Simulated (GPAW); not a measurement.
# Alpha-In2S3 ferroelectric layer monolayer: work function by functional and basis

How far do functional and basis move the work function of alpha-In2S3 ferroelectric layer monolayer? Where a layer proves gapped, the work function hangs on where the smearing puts the Fermi level, and the band edges take its place.

Main program and level: GPAW 26.7.0; GPAW, PAW setups; layer in a repeated cell with vacuum, relaxation of atoms and in-plane cell, in the first sound run; inputs show where later runs differ.

**1. Starting point**

The cell holds 5 atoms: 3 S and 2 In. Cell: a = 3.940 Å, b = 3.940 Å, c = 20.625 Å, α = 90.0°, β = 90.0°, γ = 120.0°. Vacuum lies along c.

**2. Relaxation**

Forces are removed first; all later runs use this geometry.

Contents of run.py:

```python
import json
import numpy as np
from ase import Atoms
from ase.filters import FrechetCellFilter
from ase.optimize import BFGS
from gpaw import GPAW, PW

slab = Atoms(
    ['S', 'In', 'S', 'In', 'S'],
    positions=[
        [0.00000, 0.00000, 7.00000],
        [-0.00000, 2.27476, 8.23837],
        [-0.00000, 2.27476, 10.70837],
        [1.97000, 1.13738, 12.37507],
        [0.00000, 0.00000, 13.62507]],
    cell=[[3.94, 0.0, 0.0], [-1.97, 3.41214, 0.0], [0.0, 0.0, 20.6251]],
    pbc=[True, True, True])

slab.calc = GPAW(mode=PW(600), xc='PBE', kpts={'size': (9, 9, 1), 'gamma': True},
                 occupations={'name': 'fermi-dirac', 'width': 0.05}, nbands='160%',
                 convergence={'density': 1e-05}, maxiter=200,
                 symmetry={'tolerance': 1e-3}, txt='slab.txt')
result = {}
# The in-plane cell is free; stress needs a cell that repeats along all three vectors
path = []
opt = BFGS(FrechetCellFilter(slab, mask=[1, 1, 0, 0, 0, 1]), maxstep=0.2)
opt.attach(lambda: path.append((slab.get_potential_energy(), slab.positions.tolist(), slab.get_forces().tolist())))
result['relaxed'] = bool(opt.run(fmax=0.02, steps=45))
result['path'] = path
result['cell'] = slab.cell.tolist()
print('in-plane lattice', slab.cell.cellpar().round(4)[[0, 1, 5]])
energy = slab.get_potential_energy()
fermi = slab.calc.get_fermi_level()
v = slab.calc.get_electrostatic_potential().mean((0, 1)) - fermi
n = slab.calc.get_pseudo_density().mean((0, 1))
L = slab.cell[2, 2]
z = np.arange(len(v)) * L / len(v)
low, high = slab.positions[:, 2].min(), slab.positions[:, 2].max()
below, above = np.interp([low - 4.8, high + 4.8], z, v)
slopes = [np.interp(x, z, np.gradient(v, z)) for x in (low - 4.8, high + 4.8)]
eps = np.array([[slab.calc.get_eigenvalues(k, s) for k in range(len(slab.calc.get_ibz_k_points()))]
                for s in range(slab.calc.get_number_of_spins())]) - fermi
top, bottom = eps[eps < 0].max(), eps[eps > 0].min()
dipole = slab.get_dipole_moment()[2]
print(f'energy {energy:.4f} eV, Fermi level {fermi:.4f} eV, dipole {dipole:.5f} e A')
print(f'potential 4.8 A off the faces, from the Fermi level: lower {below:.4f} eV, upper {above:.4f} eV')
print(f'slope of the potential there: lower {slopes[0]:.5f}, upper {slopes[1]:.5f} eV/A')
print(f'nearest levels on the mesh: {top:.4f} and {bottom:.4f} eV')
print('magnetic moment', round(slab.get_magnetic_moment(), 3))
result.update(energy=energy, fermi=fermi, dipole=dipole, below=below, above=above, slopes=slopes, edges=[top, bottom],
              z=z.tolist(), v=v.tolist(), n=n.tolist(), positions=slab.positions.tolist(),
              forces=slab.get_forces(apply_constraint=False).tolist(), moments=slab.get_magnetic_moments().tolist())
json.dump(result, open('result.json', 'w'))
```

Command:

```bash
OMP_NUM_THREADS=1 OPENBLAS_NUM_THREADS=1 python run.py
```

The log of the run:

```text
Step          Energy          fmax
BFGS:    0      -20.511171        0.684819
BFGS:    1      -20.522898        0.603132
BFGS:    2      -20.563578        0.398806
BFGS:    3      -20.567181        0.332743
BFGS:    4      -20.578348        0.263997
BFGS:    5      -20.579563        0.202423
BFGS:    6      -20.582395        0.093941
BFGS:    7      -20.582764        0.079391
BFGS:    8      -20.584124        0.067028
BFGS:    9      -20.584492        0.045657
BFGS:   10      -20.584835        0.043061
BFGS:   11      -20.585112        0.043214
BFGS:   12      -20.585450        0.033905
BFGS:   13      -20.585579        0.013223
in-plane lattice [  3.9219   3.9219 120.    ]
energy -20.5856 eV, Fermi level -1.0270 eV, dipole -0.17233 e A
potential 4.8 A off the faces, from the Fermi level: lower 5.4176 eV, upper 5.9445 eV
slope of the potential there: lower -0.11354, upper -0.11345 eV/A
nearest levels on the mesh: -0.6672 and 0.5282 eV
magnetic moment 0.0
```

Elapsed: 18 min, on 1 thread of Arm Neoverse V1, shared host; peak memory 0.48 GiB.

This step gave:

```yaml
dipole_along_the_normal: -0.1723 e·Å
levels_nearest_the_fermi_level_on_the_mesh: -0.6672, 0.5282 eV from the Fermi level
```

The electrostatic potential energy of an electron (without an applied field's), less the Fermi level, planar mean by z:

z (Å), electrostatic potential energy of an electron (without an applied field's), less the Fermi level, planar mean (eV) and a bar from the least value:
```
      0.0        5.7 #############################
      0.5        5.6 #############################
      1.0        5.6 #############################
      1.5        5.5 #############################
      2.0        5.5 #############################
      2.5        5.4 #############################
      3.0        5.3 #############################
      3.5        5.3 ############################
      4.0        5.2 ############################
      4.5        5.2 ############################
      5.0        5.1 ############################
      5.5        4.8 ############################
      6.0        4.0 ##########################
      6.5        0.1 ####################
      7.0      -11.0 #
      7.5       -9.6 ####
      8.0      -11.9 
      8.5      -11.8 
      9.0       -2.1 ################
      9.5        2.3 #######################
     10.0        1.3 ######################
     10.5       -7.8 #######
     11.0       -5.9 ##########
     11.5       -1.8 #################
     12.0       -8.9 #####
     12.5      -11.6 
     13.0       -6.5 #########
     13.5      -11.4 #
     14.0       -1.2 ##################
     14.5        4.6 ###########################
     15.0        5.9 ##############################
     15.5        6.2 ##############################
     16.0        6.2 ##############################
     16.5        6.1 ##############################
     17.0        6.1 ##############################
     17.5        6.0 ##############################
     18.0        6.0 ##############################
     18.5        5.9 ##############################
     19.0        5.9 #############################
     19.5        5.8 #############################
     20.0        5.8 #############################
     20.5        5.7 #############################
```

The pseudo valence density, planar mean by z:

| z (Å) | pseudo valence density, planar mean (e/Å³) |
| --- | --- |
| 3 | 5.2e-6 |
| 4 | 1.1e-4 |
| 5 | 0.00249 |
| 6 | 0.0561 |
| 7 | 0.292 |
| 8 | 0.784 |
| 9 | 0.190 |
| 10 | 0.196 |
| 11 | 0.328 |
| 12 | 0.641 |
| 13 | 0.444 |
| 14 | 0.255 |
| 15 | 0.0203 |
| 16 | 9.3e-4 |
| 17 | 4.6e-5 |

The relaxation lowered the energy of the cell by 0.0744 eV (energies extrapolated to zero smearing; the optimiser's log prints free energies). The largest force left on a free atom is 0.013 eV/Å.

**3. Plane waves, PBE**

The work function is the vacuum plateau of the electrostatic potential less the Fermi level; a dipole layer lets the two faces have plateaus of their own.

This step: GPAW, PAW setups; slab in vacuum (GPAW 26.7.0).

The cell differs from the one that the last finished run ended in (c 20.625 → 20.383 Å).

run.py: that of step 2 with these lines changed.

```diff
@@ -3,4 +3,2 @@
 from ase import Atoms
-from ase.filters import FrechetCellFilter
-from ase.optimize import BFGS
 from gpaw import GPAW, PW
@@ -11,22 +9,15 @@
         [0.00000, 0.00000, 7.00000],
-        [-0.00000, 2.27476, 8.23837],
-        [-0.00000, 2.27476, 10.70837],
-        [1.97000, 1.13738, 12.37507],
-        [0.00000, 0.00000, 13.62507]],
-    cell=[[3.94, 0.0, 0.0], [-1.97, 3.41214, 0.0], [0.0, 0.0, 20.6251]],
-    pbc=[True, True, True])
+        [-0.00000, 2.26430, 8.14287],
+        [-0.00000, 2.26430, 10.55249],
+        [1.96095, 1.13215, 12.17722],
+        [0.00000, 0.00000, 13.38311]],
+    cell=[[3.92189, 0.0, 0.0], [-1.96095, 3.39646, 0.0], [0.0, 0.0, 20.3831]],
+    pbc=[True, True, False])
 
-slab.calc = GPAW(mode=PW(600), xc='PBE', kpts={'size': (9, 9, 1), 'gamma': True},
+slab.calc = GPAW(mode=PW(400), xc='PBE', kpts={'size': (9, 9, 1), 'gamma': True},
                  occupations={'name': 'fermi-dirac', 'width': 0.05}, nbands='160%',
                  convergence={'density': 1e-05}, maxiter=200,
+                 poissonsolver={'dipolelayer': 'xy'},
                  symmetry={'tolerance': 1e-3}, txt='slab.txt')
 result = {}
-# The in-plane cell is free; stress needs a cell that repeats along all three vectors
-path = []
-opt = BFGS(FrechetCellFilter(slab, mask=[1, 1, 0, 0, 0, 1]), maxstep=0.2)
-opt.attach(lambda: path.append((slab.get_potential_energy(), slab.positions.tolist(), slab.get_forces().tolist())))
-result['relaxed'] = bool(opt.run(fmax=0.02, steps=45))
-result['path'] = path
-result['cell'] = slab.cell.tolist()
-print('in-plane lattice', slab.cell.cellpar().round(4)[[0, 1, 5]])
 energy = slab.get_potential_energy()
```

The log of the run:

```text
energy -20.2506 eV, Fermi level -0.9734 eV, dipole -0.10722 e A
potential 4.8 A off the faces, from the Fermi level: lower 4.9559 eV, upper 6.4101 eV
slope of the potential there: lower -0.00012, upper 0.00009 eV/A
nearest levels on the mesh: -0.6440 and 0.5061 eV
magnetic moment 0.0
```

The job ended after 46 s (1 thread; peak memory 0.23 GiB).

Numbers from this step:

- dipole along the normal: -0.1072 e·Å
- levels nearest the Fermi level on the mesh: -0.6440, 0.5061 eV from the Fermi level
- upper work function: 6.410 eV
- lower work function: 4.956 eV
- upper ionisation energy: 7.054 eV

The electrostatic potential energy of an electron (without an applied field's), less the Fermi level, planar mean by z:

| z (Å) | electrostatic potential energy of an electron (without an applied field's), less the Fermi level, planar mean (eV) |
| --- | --- |
| 0.0 | 5.68 |
| 0.5 | 4.96 |
| 1.0 | 4.96 |
| 1.5 | 4.96 |
| 2.0 | 4.96 |
| 2.5 | 4.96 |
| 3.0 | 4.96 |
| 3.5 | 4.95 |
| 4.0 | 4.95 |
| 4.5 | 4.94 |
| 5.0 | 4.88 |
| 5.5 | 4.61 |
| 6.0 | 3.30 |
| 6.5 | -2.26 |
| 7.0 | -13.0 |
| 7.5 | -8.86 |
| 8.0 | -13.5 |
| 8.5 | -8.98 |
| 9.0 | -0.314 |
| 9.5 | 2.58 |
| 10.0 | -0.352 |
| 10.5 | -9.96 |
| 11.0 | -3.57 |
| 11.5 | -2.88 |
| 12.0 | -11.4 |
| 12.5 | -9.63 |
| 13.0 | -7.36 |
| 13.5 | -9.84 |
| 14.0 | 1.27 |
| 14.5 | 5.27 |
| 15.0 | 6.17 |
| 15.5 | 6.36 |
| 16.0 | 6.40 |
| 16.5 | 6.41 |
| 17.0 | 6.41 |
| 17.5 | 6.41 |
| 18.0 | 6.41 |
| 18.5 | 6.41 |
| 19.0 | 6.41 |
| 19.5 | 6.41 |
| 20.0 | 6.36 |

Table of pseudo valence density, planar mean by z:

| z (Å) | pseudo valence density, planar mean (e/Å³) |
| --- | --- |
| 3 | 9.4e-6 |
| 4 | 1.9e-4 |
| 5 | 0.00410 |
| 6 | 0.0861 |
| 7 | 0.300 |
| 8 | 0.953 |
| 9 | 0.144 |
| 10 | 0.235 |
| 11 | 0.313 |
| 12 | 0.855 |
| 13 | 0.409 |
| 14 | 0.208 |
| 15 | 0.0134 |
| 16 | 6.0e-4 |
| 17 | 2.8e-5 |

The layer is gapped, so the Fermi level lies somewhere inside the gap, set by smearing and numerics, and these work functions are no property of the material; the band edges below the vacuum level are. The potential is flat to 1.2e-4 eV/Å where it is read, so the vacuum is wide enough.

**4. OptPBE vdW: xc = "optPBE-vdW"**

The same geometry under optPBE-vdW, to see how far the functional moves the levels against the vacuum (the van der Waals functionals take revPBE setups).

run.py: that of step 3 with these lines changed.

```diff
@@ -16,3 +16,3 @@
 
-slab.calc = GPAW(mode=PW(400), xc='PBE', kpts={'size': (9, 9, 1), 'gamma': True},
+slab.calc = GPAW(mode=PW(400), xc='optPBE-vdW', kpts={'size': (9, 9, 1), 'gamma': True},
                  occupations={'name': 'fermi-dirac', 'width': 0.05}, nbands='160%',
```

The log of the run:

```text
energy -66.8677 eV, Fermi level -1.1163 eV, dipole -0.10802 e A
potential 4.8 A off the faces, from the Fermi level: lower 5.1753 eV, upper 6.6404 eV
slope of the potential there: lower -0.00014, upper 0.00011 eV/A
nearest levels on the mesh: -0.6472 and 0.5126 eV
magnetic moment 0.0
```

The job ended after 62 s (1 thread; peak memory 0.42 GiB).

This step gave:

```yaml
dipole_along_the_normal: -0.1080 e·Å
levels_nearest_the_fermi_level_on_the_mesh: -0.6472, 0.5126 eV from the Fermi level
upper_work_function: 6.640 eV
lower_work_function: 5.175 eV
upper_ionisation_energy: 7.288 eV
```

The electrostatic potential energy of an electron (without an applied field's), less the Fermi level, planar mean oscillates, so the rows of the table below give means over windows of 1.7 Å about each position, cut where the curve ends. Its maxima inside the range that stand out by 2 % of the span (Å: eV): 7.5: -8.72, 9.6: 2.64, 11.3: -1.62, 12.8: -6.35, 18.8: 6.64. Its minima: 7.0: -13.0, 8.1: -14.0, 10.5: -10.0, 12.2: -12.8, 13.4: -11.3.

Table of electrostatic potential energy of an electron (without an applied field's), less the Fermi level, planar mean by z; means over each step:

z (Å), electrostatic potential energy of an electron (without an applied field's), less the Fermi level, planar mean (eV) and a bar from the least value:
```
     0.85        5.3 ############################
     2.55        5.2 ############################
     4.25        5.2 ############################
     5.95        1.8 ######################
     7.65      -11.4 
     9.35       -0.5 ##################
    11.05       -5.6 ##########
    12.75       -9.7 ###
    14.45        3.4 #########################
    16.15        6.6 ##############################
    17.85        6.6 ##############################
    19.55        6.6 ##############################
```

Pseudo valence density, planar mean against z:

z (Å), pseudo valence density, planar mean (e/Å³) and a bar:
```
        3       0.00 
        4       0.00 
        5       0.00 
        6       0.09 ###
        7       0.30 #########
        8       0.95 ##############################
        9       0.14 ####
       10       0.24 #######
       11       0.31 ##########
       12       0.85 ###########################
       13       0.41 #############
       14       0.21 #######
       15       0.01 
       16       0.00 
       17       0.00
```

Force by atom:

| atom | x (eV/Å) | y (eV/Å) | z (eV/Å) | size |
| --- | --- | --- | --- | --- |
| S1 | 0.000 | 0.000 | -0.211 | 0.211 |
| In2 | 0.000 | 0.000 | 0.033 | 0.033 |
| S3 | 0.000 | 0.000 | -0.017 | 0.017 |
| In4 | 0.000 | 0.000 | -0.010 | 0.010 |
| S5 | 0.000 | 0.000 | 0.205 | 0.205 |

The highest filled level lies 0.647 eV under the Fermi level, so the ionisation energy from the upper face is 6.640 + 0.647 = 7.288 eV, against 7.054 eV in the base run.

**5. Self-consistent run: xc = "vdW-DF2"**

The same geometry under vdW-DF2, to see how far the functional moves the levels against the vacuum (the van der Waals functionals take revPBE setups).

run.py: that of step 4 with these lines changed.

```diff
@@ -16,3 +16,3 @@
 
-slab.calc = GPAW(mode=PW(400), xc='optPBE-vdW', kpts={'size': (9, 9, 1), 'gamma': True},
+slab.calc = GPAW(mode=PW(400), xc='vdW-DF2', kpts={'size': (9, 9, 1), 'gamma': True},
                  occupations={'name': 'fermi-dirac', 'width': 0.05}, nbands='160%',
```

The log of the run:

```text
energy -296.2732 eV, Fermi level -1.2533 eV, dipole -0.10496 e A
potential 4.8 A off the faces, from the Fermi level: lower 5.3971 eV, upper 6.8207 eV
slope of the potential there: lower -0.00019, upper 0.00014 eV/A
nearest levels on the mesh: -0.6051 and 0.4727 eV
magnetic moment 0.0
```

Run time: 62 s. Hardware: 1 thread; peak memory 0.42 GiB.

This step gave:

```
dipole along the normal                    : -0.1050 e·Å
levels nearest the Fermi level on the mesh : -0.6051, 0.4727 eV from the Fermi level
upper work function                        : 6.821 eV
lower work function                        : 5.397 eV
upper ionisation energy                    : 7.426 eV
```

The electrostatic potential energy of an electron (without an applied field's), less the Fermi level, planar mean by z:

z (Å), electrostatic potential energy of an electron (without an applied field's), less the Fermi level, planar mean (eV) and a bar from the least value:
```
      0.0        6.1 #############################
      0.5        5.4 ############################
      1.0        5.4 ############################
      1.5        5.4 ############################
      2.0        5.4 ############################
      2.5        5.4 ############################
      3.0        5.4 ############################
      3.5        5.4 ############################
      4.0        5.4 ############################
      4.5        5.4 ############################
      5.0        5.3 ############################
      5.5        5.0 ###########################
      6.0        3.6 #########################
      6.5       -2.0 #################
      7.0      -12.8 #
      7.5       -8.7 #######
      8.0      -13.4 
      8.5       -8.9 #######
      9.0       -0.3 ###################
      9.5        2.6 ########################
     10.0       -0.3 ###################
     10.5       -9.8 #####
     11.0       -3.5 ###############
     11.5       -2.9 ################
     12.0      -11.5 ###
     12.5       -9.7 ######
     13.0       -7.3 #########
     13.5       -9.7 ######
     14.0        1.5 ######################
     14.5        5.6 ############################
     15.0        6.5 ##############################
     15.5        6.8 ##############################
     16.0        6.8 ##############################
     16.5        6.8 ##############################
     17.0        6.8 ##############################
     17.5        6.8 ##############################
     18.0        6.8 ##############################
     18.5        6.8 ##############################
     19.0        6.8 ##############################
     19.5        6.8 ##############################
     20.0        6.8 ##############################
```

The highest filled level lies 0.605 eV under the Fermi level, so the ionisation energy from the upper face is 6.821 + 0.605 = 7.426 eV, against 7.054 eV in the base run.

**6. Self-consistent run: xc = "LDA"**

The same geometry under LDA, to see how far the functional moves the levels against the vacuum.

run.py: that of step 5 with these lines changed.

```diff
@@ -16,3 +16,3 @@
 
-slab.calc = GPAW(mode=PW(400), xc='vdW-DF2', kpts={'size': (9, 9, 1), 'gamma': True},
+slab.calc = GPAW(mode=PW(400), xc='LDA', kpts={'size': (9, 9, 1), 'gamma': True},
                  occupations={'name': 'fermi-dirac', 'width': 0.05}, nbands='160%',
```

The log of the run:

```text
energy -23.0924 eV, Fermi level -1.2609 eV, dipole -0.10156 e A
potential 4.8 A off the faces, from the Fermi level: lower 5.2491 eV, upper 6.6265 eV
slope of the potential there: lower -0.00011, upper 0.00008 eV/A
nearest levels on the mesh: -0.5633 and 0.4263 eV
magnetic moment 0.0
```

It took 44 s on 1 thread; peak memory 0.23 GiB.

Numbers from this step:

```
dipole along the normal                    : -0.1016 e·Å
levels nearest the Fermi level on the mesh : -0.5633, 0.4263 eV from the Fermi level
upper work function                        : 6.627 eV
lower work function                        : 5.249 eV
upper ionisation energy                    : 7.190 eV
```

The electrostatic potential energy of an electron (without an applied field's), less the Fermi level, planar mean oscillates, so the rows of the table below give means over windows of 1.7 Å about each position, cut where the curve ends. Its maxima inside the range that stand out by 2 % of the span (Å: eV): 7.5: -8.39, 9.6: 3.00, 11.3: -1.25, 12.8: -6.07, 19.2: 6.63. Its minima: 7.0: -12.7, 8.1: -13.7, 10.5: -9.78, 12.2: -12.5, 13.4: -11.1.

The electrostatic potential energy of an electron (without an applied field's), less the Fermi level, planar mean by z; means over each step:

z (Å), electrostatic potential energy of an electron (without an applied field's), less the Fermi level, planar mean (eV) and a bar from the least value:
```
     0.85        5.3 ############################
     2.55        5.2 ############################
     4.25        5.2 ############################
     5.95        1.9 ######################
     7.65      -11.1 
     9.35       -0.1 ###################
    11.05       -5.2 ##########
    12.75       -9.4 ###
    14.45        3.5 #########################
    16.15        6.6 ##############################
    17.85        6.6 ##############################
    19.55        6.6 ##############################
```

The highest filled level lies 0.563 eV under the Fermi level, so the ionisation energy from the upper face is 6.627 + 0.563 = 7.190 eV, against 7.054 eV in the base run.

[end of part 1 of 2]

[Logs are printed without paths, hosts, clocks, repeated set-up lines and the standing remarks that a program may print on its own settings, such as how far it seeks lower states.]

[Hosts, paths, dates, database ids (printed as entryN), source tags and the programs' standing remarks are cut or masked in the printed files.]
